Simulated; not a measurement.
Computed results, one entry a study.

## Simulated STM of Ag(311)

The cell holds 8 atoms: 8 Ag. Cell: a = 2.892 Å, b = 5.009 Å, c = 25.632 Å, α = 90.0°, β = 90.0°, γ = 106.8°. Vacuum lies along c.

| Quantity | Value |
| --- | --- |
| method | plane-wave DFT, PBE, built-in PAW; Tersoff-Hamann images (and 4 further levels or steps) |
| program | unnamed code |
| settings of one run | cutoff 420 eV, 22×12×1 k-mesh, Fermi-Dirac occupations, smearing width 0.05 eV, surface Ag(311), biases (-0.2, -0.7, -1.5, 0.2, 0.7, 1.5) V, heights (3, 5) Å, PAW set soft 2 |
| cost | 7 runs, 17 min in all on 4 threads of Intel Xeon Platinum 8488C (Sapphire Rapids), shared host (the runs of this entry) |
| notes | The program’s warnings: xc potential rough in thin density. The in-plane cell was held at the value typed in, not relaxed. Spin-orbit coupling is left out, which matters for the bands of elements this heavy. |
| work function | 4.15 eV |
| filled states, sample bias -0.2 V, setpoint the mean density at 3 Å | corrugation 0.46 Å, highest over Ag |
| filled states, sample bias -0.2 V, setpoint the mean density at 5 Å | corrugation 0.24 Å, highest over Ag |
| filled states, sample bias -0.7 V, setpoint the mean density at 3 Å | corrugation 0.45 Å, highest over Ag |
| filled states, sample bias -0.7 V, setpoint the mean density at 5 Å | corrugation 0.19 Å, highest over Ag |
| filled states, sample bias -1.5 V, setpoint the mean density at 3 Å | corrugation 0.47 Å, highest over Ag |
| filled states, sample bias -1.5 V, setpoint the mean density at 5 Å | corrugation 0.19 Å, highest over Ag |
| empty states, sample bias +0.2 V, setpoint the mean density at 3 Å | corrugation 0.47 Å, highest over Ag |
| empty states, sample bias +0.2 V, setpoint the mean density at 5 Å | corrugation 0.24 Å, highest over Ag |
| empty states, sample bias +0.7 V, setpoint the mean density at 3 Å | corrugation 0.52 Å, highest over Ag |
| empty states, sample bias +0.7 V, setpoint the mean density at 5 Å | corrugation 0.18 Å, highest over Ag |
| empty states, sample bias +1.5 V, setpoint the mean density at 3 Å | corrugation 0.57 Å, highest over Ag |
| empty states, sample bias +1.5 V, setpoint the mean density at 5 Å | corrugation 0.23 Å, highest over Ag |

The bright spots lie over Ag in the filled states and over Ag in the empty states, with corrugations from 0.18 to 0.57 Å. Between 3 and 5 Å the density falls as exp(−2κz) with κ from 0.97 to 1.19 Å⁻¹, so the current drops by a factor of 7.0 to 11 per ångström.

[Hosts, paths, dates, database ids (printed as entryN), source tags and the programs' standing remarks are cut or masked in the printed files.]
